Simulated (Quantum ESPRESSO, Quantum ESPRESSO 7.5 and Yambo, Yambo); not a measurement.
# A GW chain in Yambo: SnBr2 (2H monolayer)

Wanted: ground state, empty states, screening and self-energy for SnBr2 (2H monolayer).

Calculated with Quantum ESPRESSO 7.5 and Yambo 5.3.0; PBE and many-body steps on it, plane waves.

Report form: the programs' logs are mostly left out.

### Step 1. Starting point

The cell holds 3 atoms: 1 Sn and 2 Br. Cell: a = 4.081 Å, b = 4.081 Å, c = 16.000 Å, α = 90.0°, β = 90.0°, γ = 120.0°. Vacuum lies along c.

The structure was relaxed with PBE. The runs that relaxed it are not among those shown.

### Step 2. Ground state

This step: Quantum ESPRESSO 7.5; DFT, PBE, plane waves, norm-conserving pseudopotentials.

The ground-state density comes first.

File pw.in:

```
&control
  calculation = 'scf'
  prefix = 'x'
  outdir = 'o'
  pseudo_dir = 'pseudo'
/
&system
  ibrav = 0
  nat = 3
  ntyp = 2
  ecutwfc = 84.0
  nbnd = 33
  force_symmorphic = .true.
/
&electrons
  conv_thr = 1e-10
  electron_maxstep = 80
  mixing_beta = 0.5
/
ATOMIC_SPECIES
  Sn 118.71 Sn.upf
  Br 79.904 Br.upf
CELL_PARAMETERS angstrom
  4.0806355806 -0.0000000002 0.0000000000
  -2.0403177902 3.5339340764 0.0000000000
  0.0000000000 0.0000000000 16.0000000000
ATOMIC_POSITIONS crystal
  Sn 0.3333333333 0.6666666667 0.5000000000
  Br 0.6666666667 0.3333333333 0.6181767954
  Br 0.6666666667 0.3333333333 0.3818232046
K_POINTS automatic
  9 9 1 0 0 0
```

Command:

```
OMP_NUM_THREADS=1 mpirun -n 4 pw.x -nk 4 -in pw.in > pw.out
```

The job ended after 46 s (4 MPI ranks of Arm Neoverse V1, shared host; peak memory 0.83 GiB; 3.1 min of CPU time).

Numbers from this step:

```
total energy               : -13398.8131 eV
gap                        : 2.273 eV
k of the valence top       : 0.1111, 0.1111, 0
k of the conduction bottom : 0.3333, 0.3333, 0
least direct gap           : 2.525 eV
```

The gap is indirect, with the least direct gap 0.25 eV higher.

### Step 3. Bands along the symmetry lines

The cheap functional maps the bands first; the places of the edges decide which points the dearer methods must see.

File pw.in:

```
&control
  calculation = 'bands'
  prefix = 'x'
  outdir = 'o'
  pseudo_dir = 'pseudo'
/
&system
  ibrav = 0
  nat = 3
  ntyp = 2
  ecutwfc = 84.0
  nbnd = 34
  force_symmorphic = .true.
/
&electrons
  conv_thr = 1e-9
  electron_maxstep = 80
  diago_full_acc = .true.
  diago_thr_init = 5e-6
/
ATOMIC_SPECIES
  Sn 118.71 Sn.upf
  Br 79.904 Br.upf
CELL_PARAMETERS angstrom
  4.0806355806 -0.0000000002 0.0000000000
  -2.0403177902 3.5339340764 0.0000000000
  0.0000000000 0.0000000000 16.0000000000
ATOMIC_POSITIONS crystal
  Sn 0.3333333333 0.6666666667 0.5000000000
  Br 0.6666666667 0.3333333333 0.6181767954
  Br 0.6666666667 0.3333333333 0.3818232046
K_POINTS crystal
  25
  0.00000000 0.00000000 0.00000000 1
  0.06250000 0.00000000 0.00000000 1
  0.12500000 0.00000000 0.00000000 1
  0.18750000 0.00000000 0.00000000 1
  0.25000000 0.00000000 0.00000000 1
  0.31250000 0.00000000 0.00000000 1
  0.37500000 0.00000000 0.00000000 1
  0.43750000 0.00000000 0.00000000 1
  0.50000000 0.00000000 0.00000000 1
  0.47916667 0.04166667 0.00000000 1
  0.45833333 0.08333333 0.00000000 1
  0.43750000 0.12500000 0.00000000 1
  0.41666666 0.16666666 0.00000000 1
  0.39583333 0.20833333 0.00000000 1
  0.37500000 0.25000000 0.00000000 1
  0.35416666 0.29166666 0.00000000 1
  0.33333333 0.33333333 0.00000000 1
  0.29166666 0.29166666 0.00000000 1
  0.25000000 0.25000000 0.00000000 1
  0.20833333 0.20833333 0.00000000 1
  0.16666666 0.16666666 0.00000000 1
  0.12500000 0.12500000 0.00000000 1
  0.08333333 0.08333333 0.00000000 1
  0.04166667 0.04166667 0.00000000 1
  0.00000000 0.00000000 0.00000000 1
```

Wall time 24 s (4 MPI ranks); peak memory 0.63 GiB.

This step gave:

```yaml
gap: 2.261 eV
k_of_the_valence_top: 0.125, 0.125, 0
k_of_the_conduction_bottom: 0.3333, 0.3333, 0
least_direct_gap: 2.525 eV
```

The gap is 2.261 eV, −0.012 eV from the run before at this level.

Electronic bands along the path, in eV, zero at the top of the highest filled band:

| point | band 25 | band 26 | band 27 | band 28 | band 29 | band 30 | band 31 | band 32 |
| --- | --- | --- | --- | --- | --- | --- | --- | --- |
| Γ | -1.32 | -0.97 | -0.97 | -0.47 | 2.90 | 4.05 | 4.05 | 6.01 |
| halfway | -1.71 | -1.48 | -1.16 | -0.10 | 2.82 | 3.96 | 4.14 | 6.54 |
| M | -2.04 | -1.33 | -1.26 | -0.64 | 2.31 | 3.96 | 4.07 | 7.25 |
| halfway | -2.61 | -1.72 | -1.22 | -0.38 | 2.38 | 4.01 | 4.36 | 7.66 |
| K | -2.87 | -2.13 | -1.19 | -0.26 | 2.26 | 4.17 | 4.66 | 8.40 |
| halfway | -2.10 | -1.45 | -1.32 | -0.04 | 2.91 | 3.81 | 4.20 | 6.94 |
| Γ | -1.32 | -0.97 | -0.97 | -0.47 | 2.90 | 4.05 | 4.05 | 6.01 |

### Step 4. Empty states on the mesh, 9×9×1 mesh, 82 bands

The sums over transitions need many empty states on a uniform mesh; this step solves for them.

File pw.in:

```
&control
  calculation = 'nscf'
  prefix = 'x'
  outdir = 'o'
  pseudo_dir = 'pseudo'
/
&system
  ibrav = 0
  nat = 3
  ntyp = 2
  ecutwfc = 84.0
  nbnd = 82
  force_symmorphic = .true.
/
&electrons
  conv_thr = 1e-9
  electron_maxstep = 80
  diago_full_acc = .true.
  diago_thr_init = 5e-6
/
ATOMIC_SPECIES
  Sn 118.71 Sn.upf
  Br 79.904 Br.upf
CELL_PARAMETERS angstrom
  4.0806355806 -0.0000000002 0.0000000000
  -2.0403177902 3.5339340764 0.0000000000
  0.0000000000 0.0000000000 16.0000000000
ATOMIC_POSITIONS crystal
  Sn 0.3333333333 0.6666666667 0.5000000000
  Br 0.6666666667 0.3333333333 0.6181767954
  Br 0.6666666667 0.3333333333 0.3818232046
K_POINTS automatic
  9 9 1 0 0 0
```

Elapsed: 51 s, on 4 MPI ranks; peak memory 0.96 GiB; 3.4 min of CPU time.

Numbers from this step:

- gap: 2.273 eV
- k of the valence top: 0.1111, 0.1111, 0
- k of the conduction bottom: 0.3333, 0.3333, 0
- least direct gap: 2.525 eV
- k points computed: 12
- lowest point of the top converged band, above the valence top: 23.25 eV

On this mesh the gap is 2.273 eV.

### Step 5. Conversion and set-up

This step: Yambo 5.3.0; conversion and set-up on PBE, plane waves, norm-conserving pseudopotentials.

The states are converted to the many-body program's format and the q mesh is built.

Command:

```
(cd o/x.save; p2y > p2y.log; mv SAVE ../..); yambo > setup.log
```

### Step 6. Screening and self-energy, 9×9×1 mesh, 82 bands, screening to 68 eV

Now the one-shot GW correction: screening in the RPA, then the self-energy of the levels asked for.

This step: G0W0 on PBE, plane waves, norm-conserving pseudopotentials.

File gw1.in:

```
HF_and_locXC
gw0
dyson
ppa
em1d
rim_cut
rim_w
RandQpts= 3000000
RandGvec= 100 RL
CUTGeo= "slab z"
RandGvecW= 9 RL
EXXRLvcs= 84 Ry
VXCRLvcs= 336 Ry
Chimod= "HARTREE"
% BndsRnXp
 1 | 82 |
%
NGsBlkXp= 5 Ry
% LongDrXp
 1 | 1 | 0 |
%
% GbndRnge
 1 | 82 |
%
DysSolver= "n"
ExtendOut
PPAPntXp= 27.21138 eV
% QPkrange
 6 | 6 | 27 | 30 |
 12 | 12 | 27 | 30 |
 1 | 1 | 27 | 30 |
%
```

Command:

```
OMP_NUM_THREADS=1 mpirun -n 4 yambo -F gw1.in -J gw1 -C gw1 > gw1.log
```

This step gave:

```
G0W0 gap on the points computed              : 4.327 eV
starting gap on the mesh                     : 2.273 eV
k of the valence top                         : 0.1111, 0.1111, 0
k of the conduction bottom                   : 0.3333, 0.3333, 0
least direct G0W0 gap on the computed points : 4.561 eV
Z at the valence top                         : 0.7956
Z at the conduction bottom                   : 0.8110
```

The gap on the mesh goes from 2.27 eV to 4.33 eV, a correction of +2.05 eV.

Limits: finite bands, cutoff and mesh; no spin-orbit coupling. v1 is the top filled band, c1 the lowest empty one. The levels before and after the correction (eV, zero at the valence-band top of each column):

|  | conduction bottom | valence top |
| --- | --- | --- |
| Kohn-Sham | 2.27 | 0.00 |
| G0W0 | 4.33 | 0.00 |

|  | level | energy (eV) |
| --- | --- | --- |
| Kohn-Sham | (0.111 0.111 0) v2 | -1.112 |
| Kohn-Sham | (0.111 0.111 0) v1 | 0.000 |
| Kohn-Sham | (0.111 0.111 0) c1 | 3.221 |
| Kohn-Sham | (0.111 0.111 0) c2 | 3.762 |
| Kohn-Sham | (0.333 0.333 0) v2 | -1.176 |
| Kohn-Sham | (0.333 0.333 0) v1 | -0.252 |
| Kohn-Sham | (0.333 0.333 0) c1 | 2.273 |
| Kohn-Sham | (0.333 0.333 0) c2 | 4.186 |
| G0W0 | (0.111 0.111 0) v2 | -1.422 |
| G0W0 | (0.111 0.111 0) v1 | 0.000 |
| G0W0 | (0.111 0.111 0) c1 | 5.573 |
| G0W0 | (0.111 0.111 0) c2 | 6.069 |
| G0W0 | (0.333 0.333 0) v2 | -1.544 |
| G0W0 | (0.333 0.333 0) v1 | -0.234 |
| G0W0 | (0.333 0.333 0) c1 | 4.327 |
| G0W0 | (0.333 0.333 0) c2 | 6.571 |

### Step 7. Where the time went

Times are wall times on the hardware named with each run, good to a factor of about two.

| step | time | memory (GiB) |
| --- | --- | --- |
| ground state | 46 s | 0.83 |
| bands along the symmetry lines | 24 s | 0.63 |
| empty states on the mesh | 51 s | 0.96 |

### Step 8. Summary of results

```yaml
pbe_gap: 2.26 eV, indirect
g0w0_gap_on_the_mesh: 4.33 eV
gw_settings: 9×9×1 mesh, 82 bands, screening to 68 eV, Godby-Needs plasmon pole
known_limits: not at the basis limit; no spin-orbit coupling
```

**Reading.** G0W0 moves the gap on the mesh from 2.27 eV to 4.33 eV (+2.05 eV), with Z of 0.80 and 0.81 at the edges. Only 3 of the mesh's irreducible points were corrected, so a valley elsewhere could overtake. The dearest step here is «screening and self-energy». Bands and cutoff are finite, so the gap is not at the basis limit. The miss can reach some tenths of an eV and take either sign; the mesh is an error of its own. In the G0W0 run levels were corrected at 3 k points alone, so a gap called «on the mesh» is the least over those, and an edge elsewhere would be missed. The many-body steps are scalar-relativistic: spin-orbit coupling is not in them.

[Paths, hosts, dates, memory and timing lines, banners, echoed tables and standing remarks are left out of the program output.]

[Logs are printed without paths, hosts, clocks, repeated set-up lines and the standing remarks that a program may print on its own settings, such as how far it seeks lower states.]

[Runs of the session that timed out or met a known fault of the program may be left out.]

[Hosts, paths, dates, database ids (printed as entryN), source tags and the programs' standing remarks are cut or masked in the printed files.]
